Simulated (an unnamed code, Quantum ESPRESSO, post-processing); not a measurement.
# Gate doping of 1T-SrClI, 1 layer, part 4 of 8

How rigid are the bands of 1T-SrClI, 1 layer under field-effect doping?

Quantum ESPRESSO 7.5; plane-wave DFT, PBE, GBRV ultrasoft pseudopotentials; geometry by the unnamed code with PAW datasets.

So far. Step 3 (Self-consistent run: neutral sheet, no gate): The run needed 18 iterations to bring the estimated error under 1e-07 Ry. Step 6 (Band structure: neutral sheet, no gate): Along this path the valence top lies at Γ and the conduction bottom at Γ.

### 7. SCF with pw.x: charge 0.0315 e against a gate

gate = .true. adds a charged plate at zgate that balances tot_charge; a barrier (block_1 to block_2, block_height) keeps the electrons off it, and dipfield leaves the far side free of field. Negative tot_charge adds electrons. The total energies that the log prints beside a gate are not used here.

The input, g1.in:

```
&control
  prefix = 'g1'
  outdir = './out'
  pseudo_dir = './pseudo'
  calculation = 'scf'
  tprnfor = .true.
  tefield = .true.
  dipfield = .true.
  gate = .true.
/
&system
  ibrav = 0
  nat = 3
  ntyp = 3
  ecutwfc = 40
  ecutrho = 200
  occupations = 'smearing'
  smearing = 'fd'
  degauss = 0.004
  edir = 3
  emaxpos = 0.214055
  eopreg = 0.01
  eamp = 0.0
  zgate = 0.226055
  block = .true.
  block_1 = 0.148105
  block_2 = 0.304005
  block_height = 2.0
  tot_charge = 0.0315
  nbnd = 18
/
&electrons
  conv_thr = 1e-07
  mixing_beta = 0.4
  electron_maxstep = 120
  mixing_mode = 'local-TF'
  startingpot = 'file'
/
ATOMIC_SPECIES
  I   126.9045  i_pbe_v1.uspp.F.UPF
  Sr  87.6200  sr_pbe_v1.uspp.F.UPF
  Cl  35.4500  cl_pbe_v1.4.uspp.F.UPF
CELL_PARAMETERS angstrom
  4.61055372441947 -0.00000000000000 0.00000000000000
  -2.30527686220973 3.99285665086021 0.00000000000000
  0.00000000000000 0.00000000000000 25.65747810350000
ATOMIC_POSITIONS crystal
  I   0.666666666667 0.333333333333 0.437412918899
  Sr  0.000000000000 0.000000000000 0.512189581637
  Cl  0.333333333333 0.666666666667 0.562531502064
K_POINTS automatic
  12 12 1 0 0 0
```

Run with:

```sh
cp -r out/g0.save out/g1.save
OMP_NUM_THREADS=1 mpirun -n 4 pw.x -nk 4 -in g1.in > g1.out
```

The log of the run:

```text
[banner, memory and clock lines left out]
Program PWSCF v.7.5 starts
[citation notice left out]

[...]
Message from routine setup:
[...]
bravais-lattice index     =            0
     lattice parameter (alat)  =       8.7127  a.u.
     unit-cell volume          =    3187.4793 (a.u.)^3
     number of atoms/cell      =            3
     number of atomic types    =            3
     number of electrons       =        23.97
     number of Kohn-Sham states=           18
     kinetic-energy cutoff     =      40.0000  Ry
     charge density cutoff     =     200.0000  Ry
     scf convergence threshold =      1.0E-07
     mixing beta               =       0.4000
     number of iterations used =            8  local-TF  mixing
     Exchange-correlation=  SLA  PW   PBX  PBC
                           (   1   4   3   4   0   0   0)

[...]
PseudoPot. # 1 for I  read from file:
     ./pseudo/i_pbe_v1.uspp.F.UPF
     Pseudo is Ultrasoft + core correction, Zval =  7.0
     Generated by new atomic code, or converted to UPF format
     Using radial grid of  893 points,  6 beta functions with:
                l(1) =   0
                l(2) =   0
                l(3) =   1
                l(4) =   1
                l(5) =   2
                l(6) =   2
     Q(r) pseudized with  8 coefficients,  rinner =    1.500   1.500   1.500
                                                       1.500   1.500

     PseudoPot. # 2 for Sr read from file:
     ./pseudo/sr_pbe_v1.uspp.F.UPF
     Pseudo is Ultrasoft + core correction, Zval = 10.0
     Generated by new atomic code, or converted to UPF format
     Using radial grid of  883 points,  6 beta functions with:
                l(1) =   0
                l(2) =   0
                l(3) =   1
                l(4) =   1
                l(5) =   2
                l(6) =   2
     Q(r) pseudized with  6 coefficients,  rinner =    1.400   1.400   1.400
                                                       1.400   1.400

     PseudoPot. # 3 for Cl read from file:
     ./pseudo/cl_pbe_v1.4.uspp.F.UPF
     Pseudo is Ultrasoft + core correction, Zval =  7.0
     Generated by new atomic code, or converted to UPF format
     Using radial grid of  909 points,  6 beta functions with:
                l(1) =   0
                l(2) =   0
                l(3) =   1
                l(4) =   1
                l(5) =   2
                l(6) =   2
     Q(r) pseudized with  8 coefficients,  rinner =    1.300   1.300   1.300
                                                       1.300   1.300

     atomic species   valence    mass     pseudopotential
     I                 7.00   126.90450     I ( 1.00)
     Sr               10.00    87.62000     Sr( 1.00)
     Cl                7.00    35.45000     Cl( 1.00)

      6 Sym. Ops. (no inversion) found

                                    s                        frac. trans.

      isym =  1     identity

 cryst.   s( 1) = (     1          0          0      )
                  (     0          1          0      )
                  (     0          0          1      )

 cart.    s( 1) = (  1.0000000 -0.0000000  0.0000000 )
                  (  0.0000000  1.0000000  0.0000000 )
                  (  0.0000000  0.0000000  1.0000000 )

      isym =  2     120 deg rotation - cryst. axis [0,0,1]

 cryst.   s( 2) = (     0          1          0      )
                  (    -1         -1          0      )
                  (     0          0          1      )

 cart.    s( 2) = ( -0.5000000 -0.8660254  0.0000000 )
                  (  0.8660254 -0.5000000  0.0000000 )
                  (  0.0000000  0.0000000  1.0000000 )

      isym =  3     120 deg rotation - cryst. axis [0,0,-1]

 cryst.   s( 3) = (    -1         -1          0      )
                  (     1          0          0      )
                  (     0          0          1      )

 cart.    s( 3) = ( -0.5000000  0.8660254  0.0000000 )
                  ( -0.8660254 -0.5000000  0.0000000 )
                  (  0.0000000  0.0000000  1.0000000 )

      isym =  4     inv. 180 deg rotation - cart. axis [1,0,0]

 cryst.   s( 4) = (    -1          0          0      )
                  (     1          1          0      )
                  (     0          0          1      )

 cart.    s( 4) = ( -1.0000000  0.0000000  0.0000000 )
                  (  0.0000000  1.0000000  0.0000000 )
                  (  0.0000000  0.0000000  1.0000000 )

      isym =  5     inv. 180 deg rotation - cryst. axis [0,1,0]

 cryst.   s( 5) = (     1          1          0      )
                  (     0         -1          0      )
                  (     0          0          1      )

 cart.    s( 5) = (  0.5000000  0.8660254  0.0000000 )
                  (  0.8660254 -0.5000000  0.0000000 )
                  (  0.0000000  0.0000000  1.0000000 )

      isym =  6     inv. 180 deg rotation - cryst. axis [1,1,0]

 cryst.   s( 6) = (     0         -1          0      )
                  (    -1          0          0      )
                  (     0          0          1      )

 cart.    s( 6) = (  0.5000000 -0.8660254  0.0000000 )
                  ( -0.8660254 -0.5000000  0.0000000 )
                  (  0.0000000  0.0000000  1.0000000 )

[...]
number of k points=    19  Fermi-Dirac smearing, width (Ry)=  0.0040
[...]
Dense  grid:   152229 G-vectors     FFT dimensions: (  40,  40, 225)

     Smooth grid:   109089 G-vectors     FFT dimensions: (  36,  36, 200)

[...]
Dipole                0.3419 Ry au,          0.8689 Debye
[...]
total energy              =    -168.35940418 Ry
     estimated scf accuracy    <       0.00006603 Ry

     iteration #  6     ecut=    40.00 Ry     beta= 0.40
[...]
[...]
------------------
[...]
negative rho (up, down):  8.045E-02 0.000E+00

[...]
Dipole                0.3596 Ry au,          0.9139 Debye
[...]
total energy              =    -168.35942233 Ry
     estimated scf accuracy    <       0.00006342 Ry

[...]
iteration # 10     ecut=    40.00 Ry     beta= 0.40
[...]
[...]
------------------
[...]
negative rho (up, down):  8.010E-02 0.000E+00

[...]
Dipole                0.3930 Ry au,          0.9989 Debye
[...]
total energy              =    -168.35943080 Ry
     estimated scf accuracy    <       0.00000609 Ry

     iteration # 11     ecut=    40.00 Ry     beta= 0.40
[...]
[...]
------------------
[...]
negative rho (up, down):  8.008E-02 0.000E+00

[...]
Dipole                0.3928 Ry au,          0.9985 Debye
[...]
total energy              =    -168.35943100 Ry
     estimated scf accuracy    <       0.00000073 Ry

     iteration # 12     ecut=    40.00 Ry     beta= 0.40
[...]
[...]
------------------
[...]
negative rho (up, down):  8.009E-02 0.000E+00

[...]
Dipole                0.3942 Ry au,          1.0020 Debye
[...]
total energy              =    -168.35943110 Ry
     estimated scf accuracy    <       0.00000015 Ry

     iteration # 13     ecut=    40.00 Ry     beta= 0.40
[...]
[...]
------------------
[...]
negative rho (up, down):  8.011E-02 0.000E+00

[...]
Dipole                0.3945 Ry au,          1.0028 Debye
[...]
End of self-consistent calculation

          k = 0.0000 0.0000 0.0000 ( 13591 PWs)   bands (ev):

   -38.1557 -20.2873 -20.1324 -20.1324 -18.0191 -14.8932  -6.6130  -6.5264
    -6.5264  -4.9328  -4.3623  -4.3623   0.0376   0.9803   0.9803   1.1156
     1.5254   1.8157

     occupation numbers
     1.0000   1.0000   1.0000   1.0000   1.0000   1.0000   1.0000   1.0000
     1.0000   1.0000   0.7955   0.7955   0.0000   0.0000   0.0000   0.0000
     0.0000   0.0000

          k = 0.0000 0.0962 0.0000 ( 13593 PWs)   bands (ev):

   -38.1554 -20.2842 -20.1469 -20.1341 -18.0076 -14.8851  -6.6135  -6.5363
    -6.5213  -4.9142  -4.4745  -4.3886   0.1616   0.8495   1.0588   1.2640
     1.5938   1.8191

     occupation numbers
     1.0000   1.0000   1.0000   1.0000   1.0000   1.0000   1.0000   1.0000
     1.0000   1.0000   0.9683   0.8631   0.0000   0.0000   0.0000   0.0000
     0.0000   0.0000

[...]
the Fermi energy is    -4.2884 ev

!    total energy              =    -168.35943112 Ry
     estimated scf accuracy    <       0.00000003 Ry
     smearing contrib. (-TS)   =      -0.00045684 Ry
     internal energy E=F+TS    =    -168.35897428 Ry

     The total energy is F=E-TS. E is the sum of the following terms:
     one-electron contribution =    -621.17280104 Ry
     hartree contribution      =     311.58980826 Ry
     xc contribution           =     -76.16636694 Ry
     ewald contribution        =     215.99501593 Ry
     electric field correction =       0.00061369 Ry
     gate field correction     =       1.39475582 Ry

     convergence has been achieved in  13 iterations

     negative rho (up, down):  8.011E-02 0.000E+00

     Forces acting on atoms (cartesian axes, Ry/au):

     atom    1 type  1   force =     0.00000000    0.00000000   -0.00055194
     atom    2 type  2   force =     0.00000000    0.00000000    0.00051429
     atom    3 type  3   force =     0.00000000    0.00000000    0.00003766
     The non-local contrib.  to forces
     atom    1 type  1   force =     0.00000000    0.00000000    0.10450937
     atom    2 type  2   force =     0.00000000    0.00000000    0.01150736
     atom    3 type  3   force =     0.00000000   -0.00000000   -0.07107836
     The ionic contribution  to forces
     atom    1 type  1   force =    -0.00000000    0.00000000  -16.58614537
     atom    2 type  2   force =    -0.00000000    0.00000000    1.45794263
     atom    3 type  3   force =     0.00000000   -0.00000000   15.12820274
     The local contribution  to forces
     atom    1 type  1   force =    -0.00000000    0.00000000   16.54214022
     atom    2 type  2   force =    -0.00000000    0.00000000   -1.41140772
     atom    3 type  3   force =     0.00000000   -0.00000000  -15.02276322
     The core correction contribution to forces
     atom    1 type  1   force =     0.00000000   -0.00000000   -0.01475614
     atom    2 type  2   force =    -0.00000000    0.00000000   -0.00052620
     atom    3 type  3   force =    -0.00000000    0.00000000    0.00102993
     The Hubbard contrib.    to forces
     atom    1 type  1   force =     0.00000000    0.00000000    0.00000000
     atom    2 type  2   force =     0.00000000    0.00000000    0.00000000
     atom    3 type  3   force =     0.00000000    0.00000000    0.00000000
     The SCF correction term to forces
     atom    1 type  1   force =    -0.00000000   -0.00000000   -0.00014760
     atom    2 type  2   force =     0.00000000    0.00000000   -0.00009376
     atom    3 type  3   force =    -0.00000000    0.00000000    0.00025184

     Gate contribution to forces:
     atom    1 type  1   force =     0.00000000    0.00000000   -0.02433176
     atom    2 type  2   force =     0.00000000    0.00000000   -0.02575470
     atom    3 type  3   force =     0.00000000    0.00000000   -0.01378460

     Total force =     0.000755     Total SCF correction =     0.000307
     SCF correction compared to forces is large: reduce conv_thr to get better values

[...]
```

This step gave:

* Fermi energy: -4.288 eV

The run needed 13 iterations to bring the estimated error under 1e-07 Ry.

### 8. Density by pp.x

The input, g1.rho.in:

```
&inputpp
  prefix = 'g1'
  outdir = './out'
  filplot = 'g1.rho.dat'
  plot_num = 0
/
```

Run with:

```sh
OMP_NUM_THREADS=1 mpirun -n 4 pp.x -in g1.rho.in > g1.rho.out
```

Numbers from this step:

```
electrons by integration : 23.97 e
```

The density integrates to 23.968 electrons, as the 23.97 of the input ask.

### 9. Potential by pp.x

The potential should show the barrier, the kink at the plate, the step of the dipole correction and a flat far side.

The input, g1.pot.in:

```
&inputpp
  prefix = 'g1'
  outdir = './out'
  filplot = 'g1.pot.dat'
  plot_num = 11
/
```

Run with:

```sh
OMP_NUM_THREADS=1 mpirun -n 4 pp.x -in g1.pot.in > g1.pot.out
```

The log of the run:

```text
[banner, memory and clock lines left out]
Program POST-PROC v.7.5 starts
[citation notice left out]

[...]
./out/g1.save/

[...]
negative rho (up, down):  8.011E-02 0.000E+00

     Adding external electric field

     Computed dipole along edir(3) :
        Dipole                0.3945 Ry au,          1.0028 Debye
        Dipole field          0.0016 Ry au,

        Potential amp.       -0.1493 Ry
        Total length         48.0008 bohr

     Calling punch_plot, plot_num =  11

     Adding external electric field

     Computed dipole along edir(3) :
        Dipole                0.3945 Ry au,          1.0028 Debye
        Dipole field          0.0016 Ry au,

        Potential amp.       -0.1493 Ry
        Total length         48.0008 bohr

     Writing data to file  g1.pot.dat
     Message from routine chdens:
     namelist plot not found or invalid, exiting
```

Electrostatic potential energy of an electron, with the sawtooth; zero at the Fermi level. The potential energy, planar mean by z:

```csv
z (Å),"potential energy, planar mean (eV)"
0,6.21
1,6.21
2,6.21
3,6.21
4,27.0
5,33.4
6,35.4
7,35.1
8,7.58
9,7.23
10,5.87
11,-5.77
12,-0.565
13,-9.16
14,-3.38
15,2.05
16,6.04
17,6.20
18,6.21
19,6.21
20,6.21
21,6.21
22,6.21
23,6.21
24,6.21
25,6.21
```

### 10. Induced charge

Planar mean against z:

```csv
z (Å),planar mean (e/Å³)
5,-2.3e-8
6,-3.7e-7
7,-6.8e-6
8,-5.3e-5
9,-2.4e-4
10,-8.3e-4
11,-6.4e-4
12,-1.1e-4
13,1.3e-4
14,1.6e-6
15,-1.1e-5
16,-1.3e-6
17,1.2e-8
```

The running integral, electrons below z by z:

```csv
z (Å),"running integral, electrons below z (e/Å²)"
6.0,-1.5e-7
6.5,-6.4e-7
7.0,-2.8e-6
7.5,-1.1e-5
8.0,-3.2e-5
8.5,-7.3e-5
9.0,-1.6e-4
9.5,-3.7e-4
10.0,-7.3e-4
10.5,-0.00112
11.0,-0.00142
11.5,-0.00171
12.0,-0.00186
12.5,-0.00181
13.0,-0.00173
13.5,-0.00170
14.0,-0.00169
14.5,-0.00170
15.0,-0.00171
15.5,-0.00171
16.0,-0.00171
16.5,-0.00171
17.0,-0.00171
17.5,-0.00171
18.0,-0.00171
18.5,-0.00171
19.0,-0.00171
19.5,-0.00171
20.0,-0.00171
20.5,-0.00171
21.0,-0.00171
21.5,-0.00171
22.0,-0.00171
22.5,-0.00171
23.0,-0.00171
23.5,-0.00171
24.0,-0.00171
24.5,-0.00171
25.0,-0.00171
25.5,-0.00171
```

### 11. Ground state: charge 0.0945 e against a gate

g2.in, as its differences from the input of step 7:

```diff
@@ -1,3 +1,3 @@
 &control
-  prefix = 'g1'
+  prefix = 'g2'
   outdir = './out'
@@ -28,3 +28,3 @@
   block_height = 2.0
-  tot_charge = 0.0315
+  tot_charge = 0.0945
   nbnd = 18
```

Run with:

```sh
cp -r out/g1.save out/g2.save
OMP_NUM_THREADS=1 mpirun -n 4 pw.x -nk 4 -in g2.in > g2.out
```

The log of the run:

```text
[banner, memory and clock lines left out]
Program PWSCF v.7.5 starts
[...]
Message from routine setup:
[...]
number of electrons       =        23.91
     number of Kohn-Sham states=           18
     kinetic-energy cutoff     =      40.0000  Ry
     charge density cutoff     =     200.0000  Ry
[...]
number of k points=    19  Fermi-Dirac smearing, width (Ry)=  0.0040
[...]
Dense  grid:   152229 G-vectors     FFT dimensions: (  40,  40, 225)
[...]
The initial density is read from file :
[...]
negative rho (up, down):  7.990E-02 0.000E+00
[...]
Starting wfcs are   21 randomized atomic wfcs
[...]
negative rho (up, down):  8.035E-02 0.000E+00
[...]
estimated scf accuracy    <       0.03760598 Ry
[...]
negative rho (up, down):  8.280E-02 0.000E+00
[...]
estimated scf accuracy    <       0.02618055 Ry
[...]
negative rho (up, down):  8.271E-02 0.000E+00
[...]
estimated scf accuracy    <       0.00364538 Ry
[...]
negative rho (up, down):  8.286E-02 0.000E+00
[...]
estimated scf accuracy    <       0.00078320 Ry
[...]
negative rho (up, down):  8.258E-02 0.000E+00
[...]
estimated scf accuracy    <       0.00020876 Ry
[...]
negative rho (up, down):  8.174E-02 0.000E+00
[...]
estimated scf accuracy    <       0.00010941 Ry
[...]
negative rho (up, down):  8.014E-02 0.000E+00
[...]
estimated scf accuracy    <       0.00007479 Ry
[...]
negative rho (up, down):  8.048E-02 0.000E+00
[...]
estimated scf accuracy    <       0.00002649 Ry
[...]
negative rho (up, down):  8.031E-02 0.000E+00
[...]
estimated scf accuracy    <       0.00001244 Ry
[...]
negative rho (up, down):  8.025E-02 0.000E+00
[...]
estimated scf accuracy    <       0.00000609 Ry
[...]
negative rho (up, down):  8.017E-02 0.000E+00
[...]
estimated scf accuracy    <       0.00000222 Ry
[...]
negative rho (up, down):  8.012E-02 0.000E+00
[...]
estimated scf accuracy    <       0.00000056 Ry
[...]
negative rho (up, down):  8.012E-02 0.000E+00
[...]
Total length         48.0008 bohr
[...]
estimated scf accuracy    <       0.00000028 Ry
[...]
negative rho (up, down):  8.011E-02 0.000E+00
[...]
Computed dipole along edir(3) :
[...]
Dipole                0.9228 Ry au,          2.3456 Debye
        Dipole field          0.0036 Ry au,
        Potential amp.       -0.3493 Ry
        Total length         48.0008 bohr
[...]
the Fermi energy is    -4.6280 ev
!    total energy              =    -165.97295236 Ry
     estimated scf accuracy    <       0.00000003 Ry
     smearing contrib. (-TS)   =      -0.00099855 Ry
     internal energy E=F+TS    =    -165.97195381 Ry
[...]
one-electron contribution =    -620.56506156 Ry
     hartree contribution      =     310.52906225 Ry
     xc contribution           =     -76.12779169 Ry
     ewald contribution        =     215.99501593 Ry
     electric field correction =       0.00335755 Ry
     gate field correction     =       4.19346369 Ry
     convergence has been achieved in  14 iterations
     negative rho (up, down):  8.011E-02 0.000E+00
[...]
Total force =     0.003610     Total SCF correction =     0.000506
[...]
```

Read from the output:

* Fermi energy: -4.628 eV

### 12. Density by pp.x

The input, g2.rho.in:

```
&inputpp
  prefix = 'g2'
  outdir = './out'
  filplot = 'g2.rho.dat'
  plot_num = 0
/
```

Run with:

```sh
OMP_NUM_THREADS=1 mpirun -n 4 pp.x -in g2.rho.in > g2.rho.out
```

This step gave:

- electrons by integration: 23.91 e

[end of part 4 of 8]

[Logs are printed without paths, hosts, clocks, repeated set-up lines and the standing remarks that a program may print on its own settings, such as how far it seeks lower states.]

[Hosts, paths, dates, database ids (printed as entryN), source tags and the programs' standing remarks are cut or masked in the printed files.]

[Maps of the electrostatic potential energy from the unnamed code leave out the sawtooth potential of an applied field or a dipole correction, so their vacuum need not be flat; planar profiles and work functions include it.]
